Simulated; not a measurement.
## 1T-NiS2 monolayer in a perpendicular field

What dipole does a perpendicular field induce in the 1T-NiS2 monolayer, and does the gap follow? A positive field points along +c.

Calculated with an electronic-structure code; plane-wave DFT, PBE-D3(BJ), built-in PAW (set soft_1); PAW set soft_1.

**1. The structure**

The cell holds 3 atoms: 2 S and 1 Ni. Its edges and angles: a = 3.350 Å, b = 3.350 Å, c = 35.037 Å, α = 90.0°, β = 90.0°, γ = 120.0°. Vacuum lies along c.

**2. Relaxing the slab**

The starting cell is a guess, so the in-plane lattice and the atoms are relaxed first, with the slab cut off from its images along the normal.

File input.yaml:

```yaml
crystal:
  lattice:
    - [3.35, 0.0, 0.0]
    - [-1.675, 2.9011851027, 0.0]
    - [0.0, 0.0, 35.0374127393]
  atoms:
    - { symbol: S, position: [0.6666666667, 0.3333333333, 0.4709251828] }
    - { symbol: Ni, position: [0.0, 0.0, 0.5] }
    - { symbol: S, position: [0.3333333333, 0.6666666667, 0.5290748172] }
  periodic: [true, true, false]
kpoints:
  mp_grid: { grid: [12, 12, 1] }
hamiltonian:
  xc: pbe
  dispersion: d3bj
  pseudopotentials: { kind: paw, paw: { folder: soft_1 } }
scf:
  occupations: { method: fermi_dirac, width: 0.05 }
  convergence: { dr2_threshold: 1.0e-09 }
relax:
  f_tol: 0.004
  max_steps: 90
  cell: {}
output:
  write_potential: true
  write_density: true
  volumetric_format: npy
```

Command:

```console
$ dft run input.yaml --threads 2 --pin off --max-ram 3072MiB --backend cpu --events-out ev --progress --plain --runs-dir out
```

Numbers of over 12 decimals in the logs are rounded to 6 here.

Log:

```text
Warning: relax.cell: scf.convergence.dr2_threshold = 1e-9 eV is looser than the 2.0704032981e-10 eV advised for a relaxation that steers and ends on the stress (1e-10 eV for each atom of the cell: 3, times the square of relax.cell.stress_2d_tol = 0.05 N/m over 12.0 Å (the atoms' height at the walk's start and 5 Å past either face), 4.154e-2 GPa, over a crystal's default 0.05). What an SCF threshold leaves in a stress goes as its square root, and in the free energy as the threshold itself, and one threshold admits the most on a small cell: [figures from the program's tests cut] Set scf.convergence.dr2_threshold to 2.0704032981e-10 eV or tighter. [rest of the remark cut]
Engine: dft, aarch64-unknown-linux-gnu
Pseudopotentials: kind: paw
Pseudopotential: S, paw, valence charge 6, recommended cutoff 420 eV (normal), soft_1/S.paw
Pseudopotential: Ni, paw, valence charge 18, recommended cutoff 420 eV (normal), soft_1/Ni.paw
Functional definition: PBE
  parameter kappa = 0.804
  parameter beta = 0.066725
  exchange = pbe_x(kappa = kappa, mu = beta*pi^2/3)
  correlation = pbe_c(beta = beta)
Crystal: 3 atoms, lattice volume = 340.528 Å³
Basis set: ecut = 420 eV, 6753 PW (Γ), exchange–correlation on 48×48×480 points (8 copies of the dense FFT grid, shifted against one another)
Bands: 19, of which v1, the nominal top of the filled ones, is band 15 counted from 1 (14 counted from 0)
Symmetry: 12 space group operations
Space group: P-3m1 (ITA 164), of the structure as read, at distance tolerance 7.0e-5 Å
k-points: 19 of 144
Non-local potential: S, projectors of the file, l = 0: 2, l = 1: 2, l = 2: 1
Non-local potential: Ni, projectors of the file, l = 0: 3, l = 1: 2, l = 2: 3, l = 3: 1
PAW form: soft (Blöchl's): semilocal exchange-correlation on the pseudo side does not see the compensation charge
PAW one-centre angular grid: S, 110 points (default); XC on 64 Gauss nodes
PAW one-centre angular grid: Ni, 590 points (default); XC on 64 Gauss nodes
Initial density: superposition of atomic densities (neutral atoms: chi_scale 0, normalization atom)
Initial wavefunctions: pseudopotential atomic-orbital guess
Functional: x = pbe(κ = 0.804, μ = 0.219515), c = pbe(β = 0.066725)
SCF iter   1: F=—  HF=-7645.476533 eV  |F-HF|=—  |Δ(HF+E_count)|=         —  Δρ=2.69e-2  dr2=2.92e0  ethr=3.10e-3  ⟨swp⟩=19.0  Hψ=4094  notcnv=0
preconditioner: auto → LDOS  [insulator: Δε(μ)=0.202 eV  Ē_g=9.500 eV  σ=0.050 eV  W_gap=0.76  n_scr=20 (ndim 8)  ℏωp=9.4 eV  f_vac=0.824  D(μ)=0.62/eV (n_scr^D=6)  ε∞_Penn≈2.0  β→1.0]
SCF iter   2: F=—  HF=-7647.216212 eV  |F-HF|=—  |Δ(HF+E_count)|=    1.74e0  Δρ=9.22e-2  dr2=2.37e1  ethr=3.10e-3  ⟨swp⟩=5.6  Hψ=1218  notcnv=0  recentre
preconditioner: auto → Resta (q_TF=auto, 1.820 Å⁻¹)  ε∞=2.2  [insulator: Δε(μ)=1.109 eV  Ē_g=8.633 eV  σ=0.050 eV  W_gap=1.00  n_scr=20 (ndim 8)  ℏωp=9.4 eV  f_vac=0.827  D(μ)=0.00/eV (n_scr^D=0)  ε∞_Penn≈2.2  vacuum switching on, ρ_ref=5.4e-3 e/Å³  β→0.5]
SCF iter   3: F=—  HF=-7645.174126 eV  |F-HF|=—  |Δ(HF+E_count)|=    2.04e0  Δρ=1.99e-2  dr2=1.35e0  ethr=3.10e-3  ⟨swp⟩=6.0  Hψ=1270  notcnv=0
SCF iter   4: F=—  HF=-7644.986104 eV  |F-HF|=—  |Δ(HF+E_count)|=   1.88e-1  Δρ=3.79e-3  dr2=2.40e-2  ethr=3.10e-3  ⟨swp⟩=2.7  Hψ=700  notcnv=0
SCF iter   5: F=—  HF=-7644.988434 eV  |F-HF|=—  |Δ(HF+E_count)|=   2.33e-3  Δρ=1.75e-3  dr2=1.10e-2  ethr=7.98e-5  ⟨swp⟩=4.2  Hψ=943  notcnv=0
SCF iter   6: F=—  HF=-7644.988052 eV  |F-HF|=—  |Δ(HF+E_count)|=   3.82e-4  Δρ=3.27e-4  dr2=1.50e-4  ethr=3.66e-5  ⟨swp⟩=2.9  Hψ=566  notcnv=0
SCF iter   7: F=—  HF=-7644.988741 eV  |F-HF|=—  |Δ(HF+E_count)|=   6.89e-4  Δρ=2.43e-4  dr2=1.50e-4  ethr=4.98e-7  ⟨swp⟩=3.5  Hψ=961  notcnv=0
SCF iter   8: F=—  HF=-7644.988760 eV  |F-HF|=—  |Δ(HF+E_count)|=   1.94e-5  Δρ=1.95e-5  dr2=7.31e-7  ethr=4.98e-7  ⟨swp⟩=2.0  Hψ=472  notcnv=0
SCF iter   9: F=—  HF=-7644.988748 eV  |F-HF|=—  |Δ(HF+E_count)|=   1.18e-5  Δρ=5.89e-6  dr2=6.82e-8  ethr=2.44e-9  ⟨swp⟩=3.7  Hψ=965  notcnv=0
SCF iter  10: F=—  HF=-7644.988748 eV  |F-HF|=—  |Δ(HF+E_count)|=   3.91e-8  Δρ=2.00e-6  dr2=8.55e-9  ethr=2.27e-10  ⟨swp⟩=3.8  Hψ=884  notcnv=0
SCF iter  11: F=—  HF=-7644.988748 eV  |F-HF|=—  |Δ(HF+E_count)|=   3.72e-9  Δρ=1.49e-6  dr2=5.09e-9  ethr=2.85e-11  ⟨swp⟩=3.4  Hψ=789  notcnv=0
SCF iter  12: F=—  HF=-7644.988748 eV  |F-HF|=—  |Δ(HF+E_count)|=  6.49e-10  Δρ=9.12e-7  dr2=2.07e-9  ethr=1.70e-11  ⟨swp⟩=1.2  Hψ=386  notcnv=0
SCF iter  13: F=-7644.988748 eV  HF=-7644.988748 eV  |F-HF|=7.97e-10  |Δ(HF+E_count)|=  2.56e-10  Δρ=6.78e-8  dr2=2.24e-11  ethr=3.33e-12  ⟨swp⟩=11.5  Hψ=2750  notcnv=0
SCF 1 converged in 13 iterations: F = -7644.988748 eV  dr2 = 2.24e-11
  greatest PAW one-centre occupation: 1.000 electrons in one spin orbital (limit 2), on the Ni atom at site 1 (counted from 0), in its partial waves of l = 1
relax step   1: F+E_penalty+E_count = -7644.98874821 eV  Δ(F+E_penalty+E_count) = +0.000e0 eV  max|allowed force component| = 1.946e0 eV/Å  Δτ_max = 0.0000 Å  P = +4.367 N/m  Ω = 340.528 Å³  fix = [c, alpha, beta]  reactions: c +0.000 N/m  (13 SCF iters, accepted)
Crystal: 3 atoms, lattice volume = 332.225 Å³
Basis set: ecut = 420 eV, 6597 PW (Γ), exchange–correlation on 48×48×480 points (8 copies of the dense FFT grid, shifted against one another)
Initial density: handed on by an earlier stage of this run
Initial wavefunctions: those handed on with the density
iter 1 solved again at ethr=1.33e-4 eV; its pass at ethr=3.10e-3 eV (dr2=3.98e-2 eV) is discarded
SCF iter   1: F=—  HF=-7645.255366 eV  |F-HF|=—  |Δ(HF+E_count)|=         —  Δρ=5.28e-3  dr2=4.06e-2  ethr=1.33e-4  ⟨swp⟩=3.2  Hψ=3298  notcnv=0
preconditioner: auto → Resta (q_TF=auto, 1.827 Å⁻¹)  ε∞=2.2  [insulator: Δε(μ)=0.697 eV  Ē_g=8.771 eV  σ=0.050 eV  W_gap=1.00  n_scr=20 (ndim 8)  ℏωp=9.6 eV  f_vac=0.821  D(μ)=0.00/eV (n_scr^D=0)  ε∞_Penn≈2.2  vacuum switching on, ρ_ref=5.6e-3 e/Å³]
SCF iter   2: F=—  HF=-7645.269082 eV  |F-HF|=—  |Δ(HF+E_count)|=   1.37e-2  Δρ=9.37e-3  dr2=2.11e-1  ethr=1.33e-4  ⟨swp⟩=2.8  Hψ=683  notcnv=0  recentre
SCF iter   3: F=—  HF=-7645.252445 eV  |F-HF|=—  |Δ(HF+E_count)|=   1.66e-2  Δρ=4.16e-3  dr2=3.25e-2  ethr=1.33e-4  ⟨swp⟩=4.6  Hψ=1044  notcnv=0
SCF iter   4: F=—  HF=-7645.248712 eV  |F-HF|=—  |Δ(HF+E_count)|=   3.73e-3  Δρ=1.53e-3  dr2=2.57e-3  ethr=1.08e-4  ⟨swp⟩=2.3  Hψ=486  notcnv=0
SCF iter   5: F=—  HF=-7645.249092 eV  |F-HF|=—  |Δ(HF+E_count)|=   3.81e-4  Δρ=1.20e-3  dr2=2.91e-3  ethr=8.58e-6  ⟨swp⟩=2.9  Hψ=732  notcnv=0
SCF iter   6: F=—  HF=-7645.248774 eV  |F-HF|=—  |Δ(HF+E_count)|=   3.18e-4  Δρ=2.05e-4  dr2=6.56e-5  ethr=8.58e-6  ⟨swp⟩=2.4  Hψ=541  notcnv=0
[...]
SCF 2 converged in 11 iterations: F = -7645.248693 eV  dr2 = 6.80e-11
relax step   2: F+E_penalty+E_count = -7645.24869299 eV  Δ(F+E_penalty+E_count) = -2.599e-1 eV  max|allowed force component| = 4.970e-1 eV/Å  Δτ_max = 0.1247 Å  P = +1.581 N/m  Ω = 332.225 Å³  energy of the carried Pulay correction = +3.408e-4 eV  fix = [c, alpha, beta]  reactions: c +0.000 N/m  (11 SCF iters, accepted)
Crystal: 3 atoms, lattice volume = 331.879 Å³
iter 1 solved again at ethr=7.24e-6 eV; its pass at ethr=3.10e-3 eV (dr2=2.17e-3 eV) is discarded
SCF iter   1: F=—  HF=-7645.267963 eV  |F-HF|=—  |Δ(HF+E_count)|=         —  Δρ=1.21e-3  dr2=2.01e-3  ethr=7.24e-6  ⟨swp⟩=4.1  Hψ=3110  notcnv=0
preconditioner: auto → Resta (q_TF=auto, 1.828 Å⁻¹)  ε∞=2.2  [insulator: Δε(μ)=0.516 eV  Ē_g=8.661 eV  σ=0.050 eV  W_gap=0.99  n_scr=20 (ndim 8)  ℏωp=9.6 eV  f_vac=0.820  D(μ)=0.02/eV (n_scr^D=0)  ε∞_Penn≈2.2  vacuum switching on, ρ_ref=5.4e-3 e/Å³]
SCF iter   2: F=—  HF=-7645.267928 eV  |F-HF|=—  |Δ(HF+E_count)|=   3.49e-5  Δρ=1.30e-3  dr2=3.60e-3  ethr=6.70e-6  ⟨swp⟩=2.4  Hψ=531  notcnv=0
SCF iter   3: F=—  HF=-7645.268383 eV  |F-HF|=—  |Δ(HF+E_count)|=   4.55e-4  Δρ=1.83e-3  dr2=8.87e-3  ethr=6.70e-6  ⟨swp⟩=3.3  Hψ=821  notcnv=0  recentre
SCF iter   4: F=—  HF=-7645.267558 eV  |F-HF|=—  |Δ(HF+E_count)|=   8.25e-4  Δρ=1.67e-4  dr2=4.51e-5  ethr=6.70e-6  ⟨swp⟩=2.7  Hψ=615  notcnv=0
SCF iter   5: F=—  HF=-7645.267603 eV  |F-HF|=—  |Δ(HF+E_count)|=   4.54e-5  Δρ=5.85e-5  dr2=6.40e-6  ethr=1.50e-7  ⟨swp⟩=2.9  Hψ=746  notcnv=0
SCF iter   6: F=—  HF=-7645.267610 eV  |F-HF|=—  |Δ(HF+E_count)|=   6.13e-6  Δρ=8.76e-6  dr2=2.19e-7  ethr=2.13e-8  ⟨swp⟩=2.6  Hψ=629  notcnv=0
SCF iter   7: F=—  HF=-7645.267590 eV  |F-HF|=—  |Δ(HF+E_count)|=   1.94e-5  Δρ=1.66e-6  dr2=9.53e-9  ethr=7.29e-10  ⟨swp⟩=3.2  Hψ=764  notcnv=0
SCF iter   8: F=-7645.267590 eV  HF=-7645.267590 eV  |F-HF|=2.68e-9  |Δ(HF+E_count)|=   1.30e-8  Δρ=4.05e-7  dr2=5.77e-10  ethr=3.33e-12  ⟨swp⟩=10.7  Hψ=3414  notcnv=0
SCF 3 converged in 8 iterations: F = -7645.267590 eV  dr2 = 5.77e-10
relax step   3: F+E_penalty+E_count = -7645.26759009 eV  Δ(F+E_penalty+E_count) = -1.890e-2 eV  max|allowed force component| = 6.016e-2 eV/Å  Δτ_max = 0.0353 Å  P = +0.468 N/m  Ω = 331.879 Å³  energy of the carried Pulay correction = +3.552e-4 eV  fix = [c, alpha, beta]  reactions: c +0.000 N/m  (8 SCF iters, accepted)
[...]
relax step   4: F+E_penalty+E_count = -7645.26829668 eV  Δ(F+E_penalty+E_count) = -7.066e-4 eV  max|allowed force component| = 4.015e-3 eV/Å  Δτ_max = 0.0016 Å  P = +0.103 N/m  Ω = 333.177 Å³  energy of the carried Pulay correction = +3.013e-4 eV  fix = [c, alpha, beta]  reactions: c +0.000 N/m  (10 SCF iters, accepted)
[...]
relax step   5: F+E_penalty+E_count = -7645.26832248 eV  Δ(F+E_penalty+E_count) = -2.579e-5 eV  max|allowed force component| = 4.589e-4 eV/Å  Δτ_max = 0.0008 Å  P = +0.009 N/m  Ω = 333.670 Å³  energy of the carried Pulay correction = +2.809e-4 eV  fix = [c, alpha, beta]  reactions: c +0.000 N/m  (7 SCF iters, accepted)
Initial wavefunctions: pseudopotential atomic-orbital guess (no wavefunctions were taken with the density)
iter 1 solved again at ethr=1.46e-6 eV; its pass at ethr=3.10e-3 eV (dr2=4.38e-4 eV) is discarded
SCF iter   1: F=—  HF=-7645.268056 eV  |F-HF|=—  |Δ(HF+E_count)|=         —  Δρ=1.11e-5  dr2=1.40e-7  ethr=1.46e-6  ⟨swp⟩=5.0  Hψ=5099  notcnv=0
eigensolver tolerance schedule: the retry pair's looser diagonalisation over-reported the residual by 3118.04 of it (diagonalisation noise at an unbounded share of the residual, at the tolerance the schedule requests for it); recorded, not acted on — ethr = c·dr2/N_el stays at c = 1.0e-1
preconditioner: auto → Resta (q_TF=auto, 1.826 Å⁻¹)  ε∞=2.2  [insulator: Δε(μ)=0.526 eV  Ē_g=8.635 eV  σ=0.050 eV  W_gap=0.99  n_scr=20 (ndim 8)  ℏωp=9.5 eV  f_vac=0.821  D(μ)=0.02/eV (n_scr^D=0)  ε∞_Penn≈2.2  vacuum switching on, ρ_ref=5.4e-3 e/Å³]
SCF iter   2: F=—  HF=-7645.268077 eV  |F-HF|=—  |Δ(HF+E_count)|=   2.18e-5  Δρ=2.15e-5  dr2=9.26e-7  ethr=4.68e-10  ⟨swp⟩=5.5  Hψ=1295  notcnv=0
SCF iter   3: F=—  HF=-7645.268078 eV  |F-HF|=—  |Δ(HF+E_count)|=   2.63e-7  Δρ=3.22e-5  dr2=2.87e-6  ethr=4.68e-10  ⟨swp⟩=3.6  Hψ=818  notcnv=0  recentre
SCF iter   4: F=—  HF=-7645.268077 eV  |F-HF|=—  |Δ(HF+E_count)|=   2.89e-7  Δρ=3.53e-6  dr2=2.10e-8  ethr=4.68e-10  ⟨swp⟩=3.1  Hψ=789  notcnv=0
SCF iter   5: F=-7645.268077 eV  HF=-7645.268077 eV  |F-HF|=2.61e-10  |Δ(HF+E_count)|=   1.10e-9  Δρ=5.87e-7  dr2=7.00e-10  ethr=3.33e-12  ⟨swp⟩=16.5  Hψ=3945  notcnv=0
SCF 6 converged in 5 iterations: F = -7645.268077 eV  dr2 = 7.00e-10
relax step   6: F+E_penalty+E_count = -7645.26807731 eV  Δ(F+E_penalty+E_count) = +2.452e-4 eV  max|allowed force component| = 4.084e-4 eV/Å  Δτ_max = 0.0000 Å  P = +0.008 N/m  Ω = 333.670 Å³  fix = [c, alpha, beta]  reactions: c +0.000 N/m  stress off target by 8.00e-3 N/m on what of the cell is left free  SCF on the basis re-selected at this cell (its energy is not comparable with the rows above)  (5 SCF iters)
basis re-selected at this cell: Δ(F+E_penalty+E_count) = +2.452e-4 eV, ΔP = -0.001 N/m vs the last step (what re-selecting the basis moved, of the pressure what is left beyond the Pulay correction that the steps carried, after the strain that the cell walked since its last selection, with what the two solves' SCF thresholds leave and, on support functions, any second-order correction that the steps lacked; it is no m [...]
SCF converged after 5 iterations
Free energy (F): -7645.268077 eV
Harris-Foulkes:  -7645.268077 eV  (|F-HF|=2.61e-10)
Internal energy: -7645.267796 eV  (E = F + TS)
E sigma→0 (E₀):  -7645.267936 eV
Entropy (-TS):   -0.000282 eV (-0.094 meV/atom)
Fermi energy:    -5.496199 eV
--- Per-component energies (eV) ---
  E_band       = -872.900853
  E_kinetic    = 549.202069
  E_local      = -70335.410162  (includes V_loc(G=0)·N_el)
  E_nonlocal   = -52.078245
  E_hartree    = 34941.949086
  E_xc         = -290.276712
  E_vxc        = -310.535575  (∫ρ·V_xc dr)
  E_paw        = -2868.143418  (= ΣΔE_a)
  E_vpaw       = -607.976484  (= ΣTr[D̂ρ^β])
  E_aug_tail   = 0.000927  (compensation charges beyond the density's cutoff)
  E_ewald      = 30410.212412
  E_disp       = -0.723752  (pairwise vdW)
  E_smearing   = -0.000282  (= −TS)
  E_closure    = -0.000000  (closes the sum)
  Σ components = -7645.268077   (vs F -7645.268077, Δ=0.00e0)
--- Forces (eV/Å), atoms counted from 1 ---
  atom   1  S      0.00000000    -0.00000000     0.00040844
  atom   2  Ni     0.00000000     0.00000000     0.00000000
  atom   3  S     -0.00000000     0.00000000    -0.00040844
  max |Σ_I F_I| component: 5.42e-20 eV/Å
--- 2D stress c σ (N/m, compression-positive) ---
        0.008001      -0.000000       0.000000
        0.000000       0.008001      -0.000000
        0.000000      -0.000000       0.000000
  P = ½ c Tr σ = 0.0080 N/m
--- Band table (eV; the first three rows and the last of 19) ---
  k-point 0: bands = [... 11 lower, -7.1548, -6.5867, -5.7303, -5.7303, -3.8554, -3.8554, -0.5807, -0.4339]
  k-point 1: bands = [... 11 lower, -7.2520, -6.4548, -6.0257, -5.8150, -4.2280, -3.9146, -0.4409, -0.3049]
  k-point 2: bands = [... 11 lower, -7.5408, -6.5376, -6.1638, -6.0841, -4.9491, -4.0159, -0.0732, 0.0248]
  k-point 18: bands = [... 11 lower, -8.7819, -8.0316, -7.2074, -7.2074, -4.9226, -4.9226, 1.1914, 2.8895]
  the weakly bound empty levels are not read free of the cell's end (no_gap_told)
--- Relaxed structure (5 steps of the walk, 5 accepted, 1 SCFs on fresh bases) ---
  F+E_penalty+E_count = -7645.26807731 eV   max|allowed force component| = 4.084e-4 eV/Å   (the final SCF, on the basis selected at the relaxed cell)
  cell:  # Å, volume = 333.6697 Å³
    - [3.316096, 0, 0]
    - [-1.658048, 2.871823, 0]
    - [0, 0, 35.0374127393]
  atoms:
    - { symbol: S, position: [0.666667, 0.333333, 0.466335] }
    - { symbol: Ni, position: [0, 0, 0.500000] }
    - { symbol: S, position: [0.333333, 0.666667, 0.533665] }
```

Elapsed: 51 s, on 2 threads of Arm Neoverse N1, shared host; peak memory 0.56 GiB; 99 s of CPU time.

This run has no spin polarisation, although Ni can carry a moment.

Relaxation path:

```
step  energy less that of the first step (eV)  largest force component (eV/Å)  volume (Å³)
   1                                   0.0000                          1.9460       340.53
   2                                  -0.2599                          0.4970       332.23
   3                                  -0.2788                          0.0602       331.88
   4                                  -0.2795                          0.0040       333.18
   5                                  -0.2796                          0.0005       333.67
  6*                                  -0.2793                          0.0004       333.67
```

Relaxation steps marked * repeat the geometry before them on a plane-wave basis chosen anew for their cell, so energy and pressure can jump there.

Forces are held to the 12 operations that the run works with; a distortion that breaks them can't arise in this run.

```
cell as run  before  after  change
      a (Å)   3.350  3.316  -1.0 %
      b (Å)   3.350  3.316  -1.0 %
```

The atoms that moved most (Å, along periodic axes as changes of fractional coordinates times the final cell, across vacuum about the mean position):

```
atom     dx     dy      dz  length
  S3  0.000  0.000   0.161   0.161
  S1  0.000  0.000  -0.161   0.161
```

The relaxed structure:

```xyz
3
Lattice="3.3161 0.0000 0.0000 -1.6580 2.8718 0.0000 0.0000 0.0000 35.0374" Properties=species:S:1:pos:R:3
S     1.6580    0.9573   16.3392
Ni    0.0000    0.0000   17.5187
S     0.0000    1.9145   18.6982
```

Numbers from this step:

- energy at zero smearing: -7645.2679 eV

The lattice constant a goes from 3.350 to 3.316 Å.

(Continued in part 2 of 2.)

[Logs are printed without paths, hosts, clocks, repeated set-up lines and the standing remarks that a program may print on its own settings, such as how far it seeks lower states.]

[Hosts, paths, dates, database ids (printed as entryN), source tags and the programs' standing remarks are cut or masked in the printed files.]

[Maps of the electrostatic potential energy from the program leave out the sawtooth potential of an applied field or a dipole correction, so their vacuum need not be flat; planar profiles and work functions include it.]
